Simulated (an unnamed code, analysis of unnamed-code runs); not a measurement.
## A defect in a sheet: V_Bi-H2 in monolayer SrBi2O4

We look for the structure, spin, formation energy and gap states of neutral V_Bi-H2 in monolayer SrBi2O4. Model: a cell of 84 host atoms with 1 Bi taken out and 2 H put in.

Program: the unnamed code. Level of theory: plane-wave PAW DFT, PBEsol; supercells relaxed in a periodic cell with vacuum, the primitive cell and the final single points with the Coulomb interaction cut along the normal. Results are calculated unless marked as measured.

## 1. Starting point

The cell holds 85 atoms: 12 Sr, 23 Bi, 48 O and 2 H. Its edges and angles: a = 12.109 Å, b = 12.950 Å, c = 40.000 Å, α = 90.0°, β = 90.0°, γ = 90.0°. It derives from SrBi2O4 (SrBi2O4 monolayer (from C2/m)), repeated 2×3×1. Vacuum lies along c. Nearest the centre at fractional (0.566, 0.500, 0.574): H84 at 1.03 Å, H85 at 1.14 Å, O66 at 2.04 Å, O67 at 2.13 Å, O79 at 2.23 Å, O65 at 2.23 Å, Bi72 at 3.45 Å, Bi59 at 3.45 Å.

Structure file:

```xyz
85
Lattice="12.1088 0.0000 0.0000 0.0000 12.9499 0.0000 0.0000 0.0000 40.0000" Properties=species:S:1:pos:R:3
Sr   -0.0123    0.0000   19.7213
Sr    3.1608    2.1583   20.2787
Bi    3.4723    0.0000   23.3379
Bi    2.4819    0.0000   17.1412
Bi    5.7306    2.1583   16.6621
Bi    0.6666    2.1583   22.8588
O     0.3054    0.0000   17.0004
O     2.4032    0.0000   19.1578
O     4.2451    0.0000   21.4528
O     1.3518    0.0000   23.0274
O     2.8431    2.1583   22.9996
O     0.7452    2.1583   20.8422
O     4.9578    2.1583   18.5472
O     1.7967    2.1583   16.9726
Sr   -0.0123    4.3166   19.7213
Sr    3.1608    6.4749   20.2787
Bi    3.4723    4.3166   23.3379
Bi    2.4819    4.3166   17.1412
Bi    5.7306    6.4749   16.6621
Bi    0.6666    6.4749   22.8588
O     0.3054    4.3166   17.0004
O     2.4032    4.3166   19.1578
O     4.2451    4.3166   21.4528
O     1.3518    4.3166   23.0274
O     2.8431    6.4749   22.9996
O     0.7452    6.4749   20.8422
O     4.9578    6.4749   18.5472
O     1.7967    6.4749   16.9726
Sr   -0.0123    8.6332   19.7213
Sr    3.1608   10.7916   20.2787
Bi    3.4723    8.6332   23.3379
Bi    2.4819    8.6332   17.1412
Bi    5.7306   10.7916   16.6621
Bi    0.6666   10.7916   22.8588
O     0.3054    8.6332   17.0004
O     2.4032    8.6332   19.1578
O     4.2451    8.6332   21.4528
O     1.3518    8.6332   23.0274
O     2.8431   10.7916   22.9996
O     0.7452   10.7916   20.8422
O     4.9578   10.7916   18.5472
O     1.7967   10.7916   16.9726
Sr    6.0421    0.0000   19.7213
Sr    9.2152    2.1583   20.2787
Bi    9.5267    0.0000   23.3379
Bi    8.5363    0.0000   17.1412
Bi   11.7850    2.1583   16.6621
Bi    6.7210    2.1583   22.8588
O     6.3598    0.0000   17.0004
O     8.4577    0.0000   19.1578
O    10.2995    0.0000   21.4528
O     7.4062    0.0000   23.0274
O     8.8975    2.1583   22.9996
O     6.7997    2.1583   20.8422
O    11.0122    2.1583   18.5472
O     7.8511    2.1583   16.9726
Sr    6.0421    4.3166   19.7213
Sr    9.2152    6.4749   20.2787
Bi    9.5267    4.3166   23.3379
Bi    8.5363    4.3166   17.1412
Bi   11.7850    6.4749   16.6621
O     6.3598    4.3166   17.0004
O     8.4577    4.3166   19.1578
O    10.2995    4.3166   21.4528
O     7.4062    4.3166   23.0274
O     8.8975    6.4749   22.9996
O     6.7997    6.4749   20.8422
O    11.0122    6.4749   18.5472
O     7.8511    6.4749   16.9726
Sr    6.0421    8.6332   19.7213
Sr    9.2152   10.7916   20.2787
Bi    9.5267    8.6332   23.3379
Bi    8.5363    8.6332   17.1412
Bi   11.7850   10.7916   16.6621
Bi    6.7210   10.7916   22.8588
O     6.3598    8.6332   17.0004
O     8.4577    8.6332   19.1578
O    10.2995    8.6332   21.4528
O     7.4062    8.6332   23.0274
O     8.8975   10.7916   22.9996
O     6.7997   10.7916   20.8422
O    11.0122   10.7916   18.5472
O     7.8511   10.7916   16.9726
H     6.8578    6.4749   21.9413
H     7.9978    6.4749   23.0145
```

The cell's shortest repeat is 12.1 Å.

## 2. The perfect sheet

One layer is cut from the bulk crystal and relaxed, atoms and in-plane cell, with the Coulomb interaction cut along the normal so that the layer doesn't feel its images.

Contents of cell/input.yaml:

```yaml
crystal:
  lattice:
    - [6.209386, 0.0, 0.0]
    - [0.0, 4.339061, 0.0]
    - [0.0, 0.0, 30.637225]
  atoms:
    - { symbol: Sr, position: [0.0, 0.0, 0.4926087] }
    - { symbol: Sr, position: [0.5200311, 0.5, 0.5073913] }
    - { symbol: Bi, position: [0.5870242, 0.0, 0.6083196] }
    - { symbol: Bi, position: [0.3871836, 0.0, 0.4031004] }
    - { symbol: Bi, position: [0.9330069, 0.5, 0.3916804] }
    - { symbol: Bi, position: [0.1328475, 0.5, 0.5968996] }
    - { symbol: O, position: [0.038116, 0.0, 0.4003282] }
    - { symbol: O, position: [0.387479, 0.0, 0.4692759] }
    - { symbol: O, position: [0.6890299, 0.0, 0.5447634] }
    - { symbol: O, position: [0.2413504, 0.0, 0.6017174] }
    - { symbol: O, position: [0.4819151, 0.5, 0.5996718] }
    - { symbol: O, position: [0.1325521, 0.5, 0.5307241] }
    - { symbol: O, position: [0.8310012, 0.5, 0.4552366] }
    - { symbol: O, position: [0.2786807, 0.5, 0.3982826] }
  periodic: [true, true, false]
basis:
  ecutwfc: 420
  xc_grid: 2
hamiltonian:
  xc: pbesol
kpoints:
  mp_grid: { grid: [6, 8, 1] }
scf:
  occupations: { method: fermi_dirac, width: 0.02 }
  max_iter: 100
relax:
  f_tol: 0.005
  max_steps: 60
  cell: {}
output:
  forces: true
checkpoint:
  write: "../cell.run"
  compress: false
  write_wavefunctions: false
  write_every: 100000
```

Launch:

```sh
$ dft run input.yaml --threads 4 --pin off --max-ram 13189MiB --backend cpu --events-out ev --progress --plain --runs-dir out
```

Numbers of over 12 decimals in the logs are rounded to 6 here.

The program printed:

```text
[... repeated set-up lines and file paths are left out, and long positions are rounded to six places ...]
Warning: crystal.periodic: the lattice vector that does not repeat stood 0.000° off the slab's normal, 30.637 Å along it as the deck builds it. [...]
crystal.periodic: the lattice vector that does not repeat stood 0.000° off the slab's normal, 30.637 Å along it as the deck builds it. [...]
Engine: dft, aarch64-unknown-linux-gnu
Pseudopotentials: kind: paw
Pseudopotential: Sr, paw, valence charge 10, recommended cutoff 420 eV (normal), Sr.paw
Pseudopotential: Bi, paw, valence charge 15, recommended cutoff 420 eV (normal), Bi.paw
Pseudopotential: O, paw, valence charge 6, recommended cutoff 420 eV (normal), O.paw
Functional definition: PBEsol
  exchange = pbesol_x
  correlation = pbesol_c
Crystal: 14 atoms, lattice volume = 998.893 Å³
Basis set: ecut = 420 eV, 19541 PW (Γ), exchange–correlation on 90×60×500 points (8 copies of the dense FFT grid, shifted against one another)
Bands: 78, of which v1, the nominal top of the filled ones, is band 64 counted from 1 (63 counted from 0)
Symmetry: 4 space group operations
Space group: P21/m (ITA 11), of the structure as read, at distance tolerance 1.0e-4 Å
k-points: 20 of 48
Non-local potential: Sr, projectors of the file, l = 0: 3, l = 1: 2, l = 2: 2
Non-local potential: Bi, projectors of the file, l = 0: 2, l = 1: 2, l = 2: 2, l = 3: 2
Non-local potential: O, projectors of the file, l = 0: 2, l = 1: 2, l = 2: 1
PAW form: soft (Blöchl's): semilocal exchange-correlation on the pseudo side does not see the compensation charge
PAW frozen core: Sr, regenerated for the run's functional, and the local potential with it (the file was generated under x = pbe(κ = 0.804, μ = 0.219515), c = pbe(β = 0.066725))
PAW frozen core: Bi, regenerated for the run's functional, and the local potential with it (the file was generated under x = pbe(κ = 0.804, μ = 0.219515), c = pbe(β = 0.066725))
PAW frozen core: O, regenerated for the run's functional, and the local potential with it (the file was generated under x = pbe(κ = 0.804, μ = 0.219515), c = pbe(β = 0.066725))
PAW one-centre angular grid: Sr, 110 points (default); XC on 64 Gauss nodes
PAW one-centre angular grid: Bi, 590 points (default); XC on 64 Gauss nodes
PAW one-centre angular grid: O, 110 points (default); XC on 64 Gauss nodes
Initial density: superposition of atomic densities (neutral atoms: chi_scale 0, normalization atom), corrected by the library's trained network
Initial wavefunctions: pseudopotential atomic-orbital guess
Functional: x = pbesol(κ = 0.804, μ = 0.123457), c = pbesol(β = 0.046)
[...]
SCF converged after 7 iterations
Free energy (F): -60443.047841 eV
Harris-Foulkes:  -60443.047841 eV  (|F-HF|=1.16e-10)
Internal energy: -60443.047841 eV  (E = F + TS)
E sigma→0 (E₀):  -60443.047841 eV
Fermi energy:    -3.223900 eV
--- Per-component energies (eV) ---
  E_band       = -2177.212904
  E_kinetic    = 3096.982440
  E_local      = -367233.597080  (includes V_loc(G=0)·N_el)
  E_nonlocal   = 3059.996745
  E_hartree    = 181037.048148
  E_xc         = -1526.732645
  E_vxc        = -1646.870189  (∫ρ·V_xc dr)
  E_paw        = -48552.204396  (= ΣΔE_a)
  E_vpaw       = -1527.839110  (= ΣTr[D̂ρ^β])
  E_aug_tail   = 0.017611  (compensation charges beyond the density's cutoff)
  E_ewald      = 169674.531331
  E_core_change = 0.910007  (= ΣΔE_core)
  E_smearing   = -0.000000  (= −TS)
  E_closure    = -0.000000  (closes the sum)
  Σ components = -60443.047841   (vs F -60443.047841, Δ=0.00e0)
--- Forces (eV/Å), atoms counted from 1 ---
  atom   1  Sr     0.00053141     0.00000000     0.00019857
  atom   2  Sr    -0.00053141     0.00000000    -0.00019857
  atom   3  Bi     0.00011562     0.00000000    -0.00004530
  atom   4  Bi    -0.00009318     0.00000000     0.00023399
  atom   5  Bi    -0.00011562     0.00000000     0.00004530
  atom   6  Bi     0.00009318     0.00000000    -0.00023399
  atom   7  O      0.00001366     0.00000000     0.00023263
  atom   8  O     -0.00086800     0.00000000    -0.00020170
  atom   9  O      0.00033519     0.00000000    -0.00019213
  atom  10  O     -0.00049596     0.00000000     0.00021998
  atom  11  O     -0.00001366     0.00000000    -0.00023263
  atom  12  O      0.00086800     0.00000000     0.00020170
  atom  13  O     -0.00033519     0.00000000     0.00019213
  atom  14  O      0.00049596     0.00000000    -0.00021998
  max |Σ_I F_I| component: 2.17e-19 eV/Å
--- 2D stress c σ (N/m, compression-positive) ---
       -0.044722       0.000000       0.000000
        0.000000      -0.000926      -0.000000
        0.000000      -0.000000      -0.000000
  P = ½ c Tr σ = -0.0228 N/m
--- Relaxed structure (16 steps of the walk, 15 accepted, 2 SCFs on fresh bases) ---
  F+E_penalty+E_count = -60443.04784051 eV   max|allowed force component| = 8.680e-4 eV/Å   (the final SCF, on the basis selected at the relaxed cell)
  cell:  # Å, volume = 968.9268 Å³
    - [6.054415, 0, 0]
    - [0, 4.316623, 0]
    - [0, 0, 37.07444782844]
  atoms:
    - { symbol: Sr, position: [-0.002032, 0, 0.405668] }
    - { symbol: Sr, position: [0.522063, 0.5, 0.420703] }
    - { symbol: Bi, position: [0.573515, 0, 0.503219] }
    - { symbol: Bi, position: [0.409936, 0, 0.336074] }
    - { symbol: Bi, position: [0.946516, 0.5, 0.323152] }
    - { symbol: Bi, position: [0.110095, 0.5, 0.490296] }
    - { symbol: O, position: [0.050440, 0, 0.332278] }
    - { symbol: O, position: [0.396940, 0, 0.390470] }
    - { symbol: O, position: [0.701159, 0, 0.452371] }
    - { symbol: O, position: [0.223281, 0, 0.494843] }
    - { symbol: O, position: [0.469591, 0.5, 0.494092] }
    - { symbol: O, position: [0.123091, 0.5, 0.435901] }
    - { symbol: O, position: [0.818872, 0.5, 0.373999] }
    - { symbol: O, position: [0.296750, 0.5, 0.331527] }
```

Run time: 14 min. Hardware: 4 threads of Arm Neoverse N1, shared host; peak memory 2.6 GiB; 54 min of CPU time.

The in-plane vectors went from 6.209 and 4.339 Å, as in the bulk, to 6.054 and 4.317 Å; the layer is 6.68 Å thick between its outer atoms.

## 3. Does the sheet stay flat and symmetric?

The defect-free supercell is relaxed from atoms displaced by 0.08 Å at random. A buckling or a charge-density wave of the sheet itself would otherwise be counted to the defect.

Contents of pristine.relax/input.yaml:

```yaml
crystal:
  lattice:
    - [12.1088297412, 0.0, 0.0]
    - [0.0, 12.9498689683, 0.0]
    - [0.0, 0.0, 19.0]
  atoms:
    - { symbol: Sr, position: [-0.0010159432, 0.0, 0.4853311439] }
    - { symbol: Sr, position: [0.2610314932, 0.1666666667, 0.5146688561] }
    - { symbol: Bi, position: [0.2867573846, 0.0, 0.675680835] }
    - { symbol: Bi, position: [0.2049680013, 0.0, 0.3495348826] }
[... 74 atom lines left out ...]
    - { symbol: O, position: [0.8505794355, 0.6666666667, 0.5764627667] }
    - { symbol: O, position: [0.6116403094, 0.6666666667, 0.6593387025] }
    - { symbol: O, position: [0.7347954816, 0.8333333333, 0.6578732047] }
    - { symbol: O, position: [0.5615455921, 0.8333333333, 0.5443243211] }
    - { symbol: O, position: [0.9094361145, 0.8333333333, 0.4235372333] }
    - { symbol: O, position: [0.6483752406, 0.8333333333, 0.3406612975] }
basis:
  ecutwfc: 420
  xc_grid: 2
hamiltonian:
  xc: pbesol
kpoints:
  mp_grid: { grid: [1, 1, 1] }
scf:
  occupations: { method: fermi_dirac, width: 0.01 }
  max_iter: 100
output:
  forces: true
relax:
  f_tol: 0.015
  max_steps: 100
  random_displacement: { amplitude: 0.08, seed: 465 }
```

The program printed:

```text
[...]
Crystal: 84 atoms, lattice volume = 2979.347 Å³
Basis set: ecut = 420 eV, 58321 PW (Γ), exchange–correlation on 162×180×256 points (8 copies of the dense FFT grid, shifted against one another)
Bands: 468, of which v1, the nominal top of the filled ones, is band 384 counted from 1 (383 counted from 0)
Symmetry: 1 space group operations
k-points: 1
[...]
SCF iter   1: F=—  HF=-362655.146324 eV  |F-HF|=—  |Δ(HF+E_count)|=         —  Δρ=8.02e-3  dr2=1.66e0  ethr=1.77e-3  ⟨swp⟩=7.0  Hψ=2095  notcnv=0  defer=51
[...]
SCF iter   8: F=-362654.775551 eV  HF=-362654.775546 eV  |F-HF|=4.92e-6  |Δ(HF+E_count)|=   6.88e-7  Δρ=1.08e-5  dr2=2.95e-6  ethr=7.32e-10  ⟨swp⟩=4.0  Hψ=1743  notcnv=0
SCF 1 converged in 8 iterations: F = -362654.775551 eV  dr2 = 2.95e-6
[...]
- { symbol: Bi, position: [0.054619, 0.499969, 0.650130] }
[...]
- { symbol: Sr, position: [-0.001572, 0.666631, 0.485069] }
    - { symbol: Sr, position: [0.260827, 0.833334, 0.514371] }
[...]
- { symbol: Sr, position: [0.498995, -6.367058449411133e-5, 0.485505] }
    - { symbol: Sr, position: [0.761266, 0.166632, 0.515268] }
[...]
- { symbol: Sr, position: [0.498952, 0.333317, 0.485521] }
    - { symbol: Sr, position: [0.761270, 0.499971, 0.515283] }
[...]
- { symbol: Sr, position: [0.498931, 0.666653, 0.485440] }
    - { symbol: Sr, position: [0.761272, 0.833253, 0.515264] }
    - { symbol: Bi, position: [0.786738, 0.666631, 0.676513] }
    - { symbol: Bi, position: [0.705594, 0.666624, 0.350062] }
    - { symbol: Bi, position: [0.972541, 0.833285, 0.323785] }
    - { symbol: Bi, position: [0.555082, 0.833278, 0.650877] }
[...]
- { symbol: O, position: [0.735115, 0.833281, 0.656899] }
    - { symbol: O, position: [0.561880, 0.833237, 0.544707] }
    - { symbol: O, position: [0.908676, 0.833339, 0.423040] }
    - { symbol: O, position: [0.649296, 0.833286, 0.339038] }
[key lines of the parts left out:]
SCF converged after 8 iterations
Free energy (F): -362657.930709 eV
Fermi energy:    2.981876 eV
```

Run time: 8 min. Hardware: 4 threads; peak memory 3.8 GiB.

At the zone centre alone the symmetric supercell lies within 5 meV an atom of the primitive cell's dense mesh.

It ends 0.019 eV below the symmetric cell, so the symmetric sheet is kept as the host.

## 4. Band edges against the vacuum level

With the interaction cut along the normal, the potential far from the sheet is the zero of energy, so band edges and defect states of different cells share one scale, as long as a cell has no dipole along the normal.

Contents of host/input.yaml:

```yaml
crystal:
  lattice:
    - [6.0544148706, 0.0, 0.0]
    - [0.0, 4.3166229894, 0.0]
    - [0.0, 0.0, 40.0]
  atoms:
    - { symbol: Sr, position: [-0.0020318864, 0.0, 0.4930322933] }
    - { symbol: Sr, position: [0.5220629864, 0.5, 0.5069677067] }
    - { symbol: Bi, position: [0.5735147693, 0.0, 0.5834483966] }
    - { symbol: Bi, position: [0.4099360026, 0.0, 0.4285290692] }
    - { symbol: Bi, position: [0.9465163307, 0.5, 0.4165516034] }
    - { symbol: Bi, position: [0.1100950974, 0.5, 0.5714709308] }
    - { symbol: O, position: [0.0504401369, 0.0, 0.4250102278] }
    - { symbol: O, position: [0.3969399157, 0.0, 0.4789459475] }
    - { symbol: O, position: [0.7011588711, 0.0, 0.5363198142] }
    - { symbol: O, position: [0.2232806188, 0.0, 0.5756858837] }
    - { symbol: O, position: [0.4695909631, 0.5, 0.5749897722] }
    - { symbol: O, position: [0.1230911843, 0.5, 0.5210540525] }
    - { symbol: O, position: [0.8188722289, 0.5, 0.4636801858] }
    - { symbol: O, position: [0.2967504812, 0.5, 0.4243141163] }
  periodic: [true, true, false]
basis:
  ecutwfc: 420
  xc_grid: 2
hamiltonian:
  xc: pbesol
kpoints:
  mp_grid: { grid: [2, 3, 1] }
  band_path: { path: [VBM, CBM], npoints: 1 }
scf:
  occupations: { method: fixed }
  max_iter: 100
output:
  forces: true
  eigenvalues: true
  write_potential: true
  volumetric_format: npy
```

The program printed:

```text
[...]
Crystal: 14 atoms, lattice volume = 1045.385 Å³
Basis set: ecut = 420 eV, 20503 PW (Γ), exchange–correlation on 90×60×540 points (8 copies of the dense FFT grid, shifted against one another)
Bands: 78, of which v1, the nominal top of the filled ones, is band 64 counted from 1 (63 counted from 0)
Symmetry: 4 space group operations
[...]
k-points: 4 of 6
[...]
SCF iter   1: F=—  HF=-60443.044139 eV  |F-HF|=—  |Δ(HF+E_count)|=         —  Δρ=5.50e-3  dr2=2.69e-1  ethr=1.77e-3  ⟨swp⟩=7.8  Hψ=1542  notcnv=0  defer=48
[...]
SCF iter  10: F=-60442.984538 eV  HF=-60442.984538 eV  |F-HF|=4.00e-8  |Δ(HF+E_count)|=   2.25e-7  Δρ=9.90e-7  dr2=7.90e-9  ethr=4.06e-11  ⟨swp⟩=16.0  Hψ=2874  notcnv=0
SCF 1 converged in 10 iterations: F = -60442.984538 eV  dr2 = 7.90e-9
[...]
NSCF: frozen V_eff on 16 k-points
[...]
SCF converged after 10 iterations
an eigenvalue changed by more than its tolerance at an iteration that met the thresholds in force, so the SCF went on 1 time: the last check found none over its tolerance
Free energy (F): -60442.984538 eV
[...]
Internal energy: -60442.984538 eV  (E = F + TS)
E sigma→0 (E₀):  -60442.984538 eV
Fermi energy:    -4.740175 eV
[...]
--- Forces (eV/Å), atoms counted from 1 ---
  atom   1  Sr     0.01238741     0.00000000     0.00346056
  atom   2  Sr    -0.01238741     0.00000000    -0.00346056
  atom   3  Bi    -0.01908284     0.00000000     0.02528043
  atom   4  Bi     0.00758053     0.00000000     0.00511737
  atom   5  Bi     0.01908284     0.00000000    -0.02528043
  atom   6  Bi    -0.00758053     0.00000000    -0.00511737
  atom   7  O     -0.01802573     0.00000000     0.06403489
  atom   8  O     -0.00568786     0.00000000     0.00241027
  atom   9  O      0.00067960     0.00000000     0.01321075
  atom  10  O      0.00240964     0.00000000     0.02939065
  atom  11  O      0.01802573     0.00000000    -0.06403489
  atom  12  O      0.00568786     0.00000000    -0.00241027
  atom  13  O     -0.00067960     0.00000000    -0.01321075
  atom  14  O     -0.00240964     0.00000000    -0.02939065
  max |Σ_I F_I| component: 1.04e-17 eV/Å
--- Band table (eV) ---
[...]
[... further k-points left out ...]
  ° read free of the cell's end (the report's vacuum.weakly_bound_levels)
  °? not known for the slab's own: over its row's bound_up_to_ev there, or no deeper under its free states than its continued_xc_part_ev in size
```

The job ended after 2 min (4 threads; peak memory 2.1 GiB).

The band edges were searched for over the zone, on the density of this mesh. The valence top lies 4.74 eV and the conduction bottom 1.72 eV below the vacuum level: a gap of 3.02 eV.

[end of part 1 of 3]

[Logs are printed without paths, hosts, clocks, repeated set-up lines and the standing remarks that a program may print on its own settings, such as how far it seeks lower states.]

[Hosts, paths, dates, database ids (printed as entryN), source tags and the programs' standing remarks are cut or masked in the printed files.]

[Maps of the electrostatic potential energy from the unnamed code leave out the sawtooth potential of an applied field or a dipole correction, so their vacuum need not be flat.]
